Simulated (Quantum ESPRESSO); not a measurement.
# Band extrema and thermoelectric coefficients of Ba2SO (invented, CuAu-ordered zincblende type), part 3 of 6

How do electrons and holes move in Ba2SO (invented, CuAu-ordered zincblende type)? Find the band edges, their curvature and the transport coefficients against doping.

Quantum ESPRESSO 7.5; DFT PBE, scalar-relativistic, plane waves, GBRV ultrasoft pseudopotentials.

So far, gap on the ground-state mesh (eV): step 2 (a first look on a coarse mesh) 1.67; step 3 (relaxing the structure) 2.15. The relaxed cell has a = 4.584, c = 6.472 Å (conventional setting).

### Step 4. Ground state

The self-consistent density of the unstrained cell, on which its band runs build.

scf.in reads:

```
&control
   calculation = 'scf'
   prefix = 'x'
   outdir = './tmp'
   pseudo_dir = './pseudo'
   tprnfor = .true.
   tstress = .true.
/
&system
   ibrav = 0
   nat = 4
   ntyp = 3
   ecutwfc = 45.0
   ecutrho = 270.0
   occupations = 'fixed'
   nbnd = 18
/
&electrons
   conv_thr = 1.0d-12
   mixing_beta = 0.7
   electron_maxstep = 100
/
ATOMIC_SPECIES
 O      15.9990  O.upf
 S      32.0600  S.upf
 Ba    137.3270  Ba.upf
CELL_PARAMETERS angstrom
     4.584309580    0.000000000    0.000000000
     0.000000000    4.584309580    0.000000000
     0.000000000    0.000000000    6.472043862
ATOMIC_POSITIONS crystal
 O      0.000000000   0.000000000   0.000000000
 S      0.500000000   0.500000000   0.500000000
 Ba     0.000000000   0.500000000   0.201868694
 Ba     0.500000000   0.000000000   0.798131306
K_POINTS automatic
 6 6 4 0 0 0
```

The run is started by

```console
> OMP_NUM_THREADS=1 mpirun -n 4 pw.x -nk 4 -in scf.in > scf.out
```

The log of the run:

```text
[banner, memory and clock lines left out]
Program PWSCF v.7.5

     Message from routine setup:
     using ibrav=0 with symmetry is DISCOURAGED, use correct ibrav instead

     G-vector sticks info

     bravais-lattice index     =            0
     lattice parameter (alat)  =       8.6631  a.u.
     unit-cell volume          =     917.8800 (a.u.)^3
     number of atoms/cell      =            4
     number of atomic types    =            3
     number of electrons       =        32.00
     number of Kohn-Sham states=           18
     kinetic-energy cutoff     =      45.0000  Ry
     charge density cutoff     =     270.0000  Ry
     scf convergence threshold =      1.0E-12
     mixing beta               =       0.7000
     number of iterations used =            8  plain     mixing
     Exchange-correlation= SLA  PW   PBE  PBE
                           (   1   4   3   4   0   0   0)

     celldm(1)=   8.663090  celldm(2)=   0.000000  celldm(3)=   0.000000
     celldm(4)=   0.000000  celldm(5)=   0.000000  celldm(6)=   0.000000

     crystal axes: (cart. coord. in units of alat)
               a(1) = (   1.000000   0.000000   0.000000 )
               a(2) = (   0.000000   1.000000   0.000000 )
               a(3) = (   0.000000   0.000000   1.411782 )

     reciprocal axes: (cart. coord. in units 2 pi/alat)
               b(1) = (  1.000000  0.000000  0.000000 )
               b(2) = (  0.000000  1.000000  0.000000 )
               b(3) = (  0.000000  0.000000  0.708325 )

     PseudoPot. # 1 for O  read from file:
     ./pseudo/O.upf
     Pseudo is Ultrasoft + core correction, Zval =  6.0
     Using radial grid of  737 points,  5 beta functions with:
                l(1) =   0
                l(2) =   0
                l(3) =   1
                l(4) =   1
                l(5) =   2
     Q(r) pseudized with  8 coefficients,  rinner =    0.900   0.900   0.900
                                                       0.900   0.900

     PseudoPot. # 2 for S  read from file:
     ./pseudo/S.upf
     Pseudo is Ultrasoft + core correction, Zval =  6.0
     Using radial grid of  907 points,  6 beta functions with:
                l(1) =   0
                l(2) =   0
                l(3) =   1
                l(4) =   1
                l(5) =   2
                l(6) =   2
     Q(r) pseudized with  8 coefficients,  rinner =    1.300   1.300   1.300
                                                       1.300   1.300

     PseudoPot. # 3 for Ba read from file:
     ./pseudo/Ba.upf
     Pseudo is Ultrasoft + core correction, Zval = 10.0
     Using radial grid of  907 points,  7 beta functions with:
                l(1) =   0
                l(2) =   0
                l(3) =   1
                l(4) =   1
                l(5) =   2
                l(6) =   2
                l(7) =   3
     Q(r) pseudized with  6 coefficients,  rinner =    1.700   1.700   1.700
                                                       1.700   1.700   1.700
                                                       1.700

     atomic species   valence    mass     pseudopotential
     O                 6.00    15.99900     O ( 1.00)
     S                 6.00    32.06000     S ( 1.00)
     Ba               10.00   137.32700     Ba( 1.00)

      8 Sym. Ops. (no inversion) found

   Cartesian axes

     site n.     atom                  positions (alat units)
         1        O      tau(   1) = (   0.0000000   0.0000000   0.0000000  )
         2        S      tau(   2) = (   0.5000000   0.5000000   0.7058908  )
         3        Ba     tau(   3) = (   0.0000000   0.5000000   0.2849945  )
         4        Ba     tau(   4) = (   0.5000000   0.0000000   1.1267871  )

     number of k points=    30
                       cart. coord. in units 2pi/alat
        k(    1) = (   0.0000000   0.0000000   0.0000000), wk =   0.0138889
        k(    2) = (   0.0000000   0.0000000   0.1770812), wk =   0.0277778
        k(    3) = (   0.0000000   0.0000000  -0.3541624), wk =   0.0138889
        k(    4) = (   0.0000000   0.1666667   0.0000000), wk =   0.0555556
        k(    5) = (   0.0000000   0.1666667   0.1770812), wk =   0.1111111
        k(    6) = (   0.0000000   0.1666667  -0.3541624), wk =   0.0555556
        k(    7) = (   0.0000000   0.3333333   0.0000000), wk =   0.0555556
        k(    8) = (   0.0000000   0.3333333   0.1770812), wk =   0.1111111
        k(    9) = (   0.0000000   0.3333333  -0.3541624), wk =   0.0555556
        k(   10) = (   0.0000000  -0.5000000   0.0000000), wk =   0.0277778
        k(   11) = (   0.0000000  -0.5000000   0.1770812), wk =   0.0555556
        k(   12) = (   0.0000000  -0.5000000  -0.3541624), wk =   0.0277778
        k(   13) = (   0.1666667   0.1666667   0.0000000), wk =   0.0555556
        k(   14) = (   0.1666667   0.1666667   0.1770812), wk =   0.1111111
        k(   15) = (   0.1666667   0.1666667  -0.3541624), wk =   0.0555556
        k(   16) = (   0.1666667   0.3333333   0.0000000), wk =   0.1111111
[...]
k(   23) = (   0.3333333   0.3333333   0.1770812), wk =   0.1111111
        k(   24) = (   0.3333333   0.3333333  -0.3541624), wk =   0.0555556
        k(   25) = (   0.3333333  -0.5000000   0.0000000), wk =   0.0555556
        k(   26) = (   0.3333333  -0.5000000   0.1770812), wk =   0.1111111
        k(   27) = (   0.3333333  -0.5000000  -0.3541624), wk =   0.0555556
        k(   28) = (  -0.5000000  -0.5000000   0.0000000), wk =   0.0138889
        k(   29) = (  -0.5000000  -0.5000000   0.1770812), wk =   0.0277778
        k(   30) = (  -0.5000000  -0.5000000  -0.3541624), wk =   0.0138889

     Dense  grid:    68759 G-vectors     FFT dimensions: (  45,  45,  64)

     Smooth grid:    37465 G-vectors     FFT dimensions: (  40,  40,  54)

     Check: negative core charge=   -0.000001

     Initial potential from superposition of free atoms

     starting charge      31.9700, renormalised to      32.0000

     negative rho (up, down):  1.882E-01 0.000E+00
     Starting wfcs are   34 randomized atomic wfcs

     per-process dynamical memory:    63.3 Mb

     Self-consistent Calculation

     iteration #  1     ecut=    45.00 Ry     beta= 0.70
     Davidson diagonalization with overlap
     ethr =  1.00E-02,  avg # of iterations =  2.0

     negative rho (up, down):  1.798E-01 0.000E+00

     total energy              =    -196.80327817 Ry
     estimated scf accuracy    <       1.25070594 Ry

     iteration #  2     ecut=    45.00 Ry     beta= 0.70
     Davidson diagonalization with overlap
     ethr =  3.91E-03,  avg # of iterations =  5.2

     negative rho (up, down):  1.756E-01 0.000E+00

[...]
negative rho (up, down):  1.697E-01 0.000E+00

     total energy              =    -197.43380201 Ry
     estimated scf accuracy    <       0.00000034 Ry

     iteration # 12     ecut=    45.00 Ry     beta= 0.70
     Davidson diagonalization with overlap
     ethr =  1.06E-09,  avg # of iterations =  3.3

     negative rho (up, down):  1.697E-01 0.000E+00

     total energy              =    -197.43380207 Ry
     estimated scf accuracy    <          4.4E-09 Ry

     iteration # 13     ecut=    45.00 Ry     beta= 0.70
     Davidson diagonalization with overlap
     ethr =  1.38E-11,  avg # of iterations =  4.9

     negative rho (up, down):  1.697E-01 0.000E+00

     total energy              =    -197.43380207 Ry
     estimated scf accuracy    <          4.2E-09 Ry

     iteration # 14     ecut=    45.00 Ry     beta= 0.70
     Davidson diagonalization with overlap
     ethr =  1.30E-11,  avg # of iterations =  2.4

     negative rho (up, down):  1.697E-01 0.000E+00

     total energy              =    -197.43380207 Ry
     estimated scf accuracy    <          8.2E-10 Ry

     iteration # 15     ecut=    45.00 Ry     beta= 0.70
     Davidson diagonalization with overlap
     ethr =  2.56E-12,  avg # of iterations =  3.3

     negative rho (up, down):  1.697E-01 0.000E+00

     total energy              =    -197.43380207 Ry
     estimated scf accuracy    <          1.5E-11 Ry

     iteration # 16     ecut=    45.00 Ry     beta= 0.70
     Davidson diagonalization with overlap
     ethr =  1.00E-13,  avg # of iterations =  3.5

     negative rho (up, down):  1.697E-01 0.000E+00

     total energy              =    -197.43380207 Ry
     estimated scf accuracy    <          8.7E-12 Ry

     iteration # 17     ecut=    45.00 Ry     beta= 0.70
     Davidson diagonalization with overlap
     ethr =  1.00E-13,  avg # of iterations =  2.0

     negative rho (up, down):  1.697E-01 0.000E+00

     End of self-consistent calculation

          k = 0.0000 0.0000 0.0000 (  4679 PWs)   bands (ev):

   -21.2474 -21.1472 -10.3601  -6.9374  -6.6232  -6.6232  -6.3317  -6.2447
    -6.2447  -4.7370   3.3436   3.6635   3.7282   3.7282   4.5945   4.5945
     6.7990   8.0315

          k = 0.0000 0.0000 0.1771 (  4690 PWs)   bands (ev):

   -21.2428 -21.1519 -10.3548  -6.9974  -6.6100  -6.6100  -6.3005  -6.2596
    -6.2596  -4.6925   3.2775   3.5500   3.8315   3.8315   4.4564   4.4564
     7.3126   8.1020

          k = 0.0000 0.0000-0.3542 (  4666 PWs)   bands (ev):

   -21.2377 -21.1572 -10.3495  -7.0512  -6.5957  -6.5957  -6.2757  -6.2757
    -6.2752  -4.6480   3.1719   3.4991   4.0272   4.0272   4.2271   4.2271
     7.9776   8.4450

          k = 0.0000 0.1667 0.0000 (  4673 PWs)   bands (ev):

   -21.2367 -21.1498 -10.4103  -7.0045  -6.7135  -6.6030  -6.3400  -6.2549
    -6.1324  -4.6796   3.3787   3.7293   3.7635   3.7792   4.4780   4.5233
     7.1213   8.2262

          k = 0.0000 0.1667 0.1771 (  4675 PWs)   bands (ev):

   -21.2327 -21.1538 -10.4070  -7.0991  -6.6213  -6.5922  -6.3449  -6.2670
    -6.1292  -4.6698   3.3852   3.6141   3.8454   3.8732   4.3640   4.4006
     7.5212   8.3762

          k = 0.0000 0.1667-0.3542 (  4686 PWs)   bands (ev):

   -21.2282 -21.1584 -10.4037  -7.1675  -6.5804  -6.5411  -6.3710  -6.2798
    -6.1190  -4.6597   3.3447   3.5781   3.9932   4.0457   4.1509   4.2135
     8.2134   8.3469

          k = 0.0000 0.3333 0.0000 (  4650 PWs)   bands (ev):

   -21.2102 -21.1597 -10.5093  -7.1466  -6.7885  -6.5573  -6.3741  -6.2808
    -5.9633  -4.5990   3.4694   3.8520   3.8530   3.9520   4.2363   4.3642
     7.6193   8.9574

          k = 0.0000 0.3333 0.1771 (  4686 PWs)   bands (ev):

   -21.2079 -21.1620 -10.5095  -7.2730  -6.6171  -6.5525  -6.3650  -6.2855
    -5.9757  -4.6514   3.5748   3.8040   3.8799   3.9692   4.2060   4.2817
     7.8170   8.9787

          k = 0.0000 0.3333-0.3542 (  4694 PWs)   bands (ev):

[...]
8.0622   8.9088

          k = 0.0000-0.5000 0.0000 (  4674 PWs)   bands (ev):

[...]
7.9930   8.9471

          k = 0.0000-0.5000 0.1771 (  4706 PWs)   bands (ev):

[...]
8.0084   9.3073

          k = 0.0000-0.5000-0.3542 (  4712 PWs)   bands (ev):

[...]
7.9905   9.4562

          k = 0.1667 0.1667 0.0000 (  4669 PWs)   bands (ev):

[...]
7.3646   8.4146

          k = 0.1667 0.1667 0.1771 (  4677 PWs)   bands (ev):

[...]
7.6806   8.6116

          k = 0.1667 0.1667-0.3542 (  4694 PWs)   bands (ev):

[...]
k = 0.1667 0.3333 0.0000 (  4664 PWs)   bands (ev):

[...]
k = 0.1667 0.3333 0.1771 (  4683 PWs)   bands (ev):

[...]
k = 0.1667 0.3333-0.3542 (  4694 PWs)   bands (ev):

[...]
k = 0.1667-0.5000 0.0000 (  4684 PWs)   bands (ev):

[...]
k = 0.1667-0.5000 0.1771 (  4684 PWs)   bands (ev):

[...]
k = 0.1667-0.5000-0.3542 (  4684 PWs)   bands (ev):

[...]
k = 0.3333 0.3333 0.0000 (  4695 PWs)   bands (ev):

[...]
k = 0.3333 0.3333 0.1771 (  4670 PWs)   bands (ev):

[...]
7.7894   8.6885

          k = 0.3333 0.3333-0.3542 (  4666 PWs)   bands (ev):

[...]
7.8669   8.9111

          k = 0.3333-0.5000 0.0000 (  4682 PWs)   bands (ev):

[...]
7.8958   8.5069

          k = 0.3333-0.5000 0.1771 (  4680 PWs)   bands (ev):

[...]
7.8830   8.5528

          k = 0.3333-0.5000-0.3542 (  4672 PWs)   bands (ev):

   -21.1689 -21.1674 -10.6979  -7.3253  -6.8748  -6.5533  -6.5000  -6.3045
    -5.6093  -4.5383   3.7930   3.8745   3.9755   3.9777   4.2164   4.5336
     7.8782   8.7132

          k =-0.5000-0.5000 0.0000 (  4692 PWs)   bands (ev):

   -21.1640 -21.1640 -10.7446  -7.5060  -6.6142  -6.5433  -6.5433  -6.3054
    -5.5725  -4.6280   3.3072   3.3072   4.2631   4.4222   4.4222   4.6514
     8.0210   8.3624

          k =-0.5000-0.5000 0.1771 (  4692 PWs)   bands (ev):

   -21.1640 -21.1640 -10.7436  -7.4273  -6.7511  -6.5471  -6.5471  -6.3242
    -5.5532  -4.5560   3.4857   3.4857   4.2511   4.2898   4.2898   4.6520
     8.0056   8.4047

          k =-0.5000-0.5000-0.3542 (  4656 PWs)   bands (ev):

   -21.1639 -21.1639 -10.7427  -7.3052  -6.9267  -6.5509  -6.5509  -6.3421
    -5.5348  -4.4887   3.8330   3.8330   3.9884   3.9884   4.2389   4.6526
     7.9915   8.5435

     highest occupied, lowest unoccupied level (ev):     4.6526    6.7990

!    total energy              =    -197.43380207 Ry
     estimated scf accuracy    <          3.8E-13 Ry

     The total energy is the sum of the following terms:
     one-electron contribution =     -46.43667287 Ry
     hartree contribution      =      36.33025943 Ry
     xc contribution           =     -71.38481124 Ry
     ewald contribution        =    -115.94257739 Ry

     convergence has been achieved in  17 iterations

     negative rho (up, down):  1.697E-01 0.000E+00

     Forces acting on atoms (cartesian axes, Ry/au):

     atom    1 type  1   force =     0.00000000    0.00000000    0.00000000
     atom    2 type  2   force =     0.00000000    0.00000000    0.00000000
     atom    3 type  3   force =     0.00000000    0.00000000    0.00001816
     atom    4 type  3   force =     0.00000000    0.00000000   -0.00001816

     Total force =     0.000026     Total SCF correction =     0.000001

     Computing stress (Cartesian axis) and pressure

     negative rho (up, down):  1.697E-01 0.000E+00
          total   stress  (Ry/bohr**3)                   (kbar)     P=        0.13
   0.00000085   0.00000000   0.00000000            0.13        0.00        0.00
   0.00000000   0.00000085   0.00000000            0.00        0.13        0.00
   0.00000000   0.00000000   0.00000100            0.00        0.00        0.15

     XML data file, charge density, pseudopotentials, collected wavefunctions
```

Elapsed: 29 s, on 4 MPI ranks of Arm Neoverse V2, shared host; peak memory 0.21 GiB.

At this level the gap is 2.15 eV on the k-mesh of the self-consistent run, which can miss the band edges.

(Part 3 of 6 ends here.)

[Launcher and loader lines and one remark on files are left out of these logs.]

[Logs are printed without paths, hosts, clocks, repeated set-up lines and the standing remarks that a program may print on its own settings, such as how far it seeks lower states.]

[Hosts, paths, dates, database ids (printed as entryN), source tags and the programs' standing remarks are cut or masked in the printed files.]
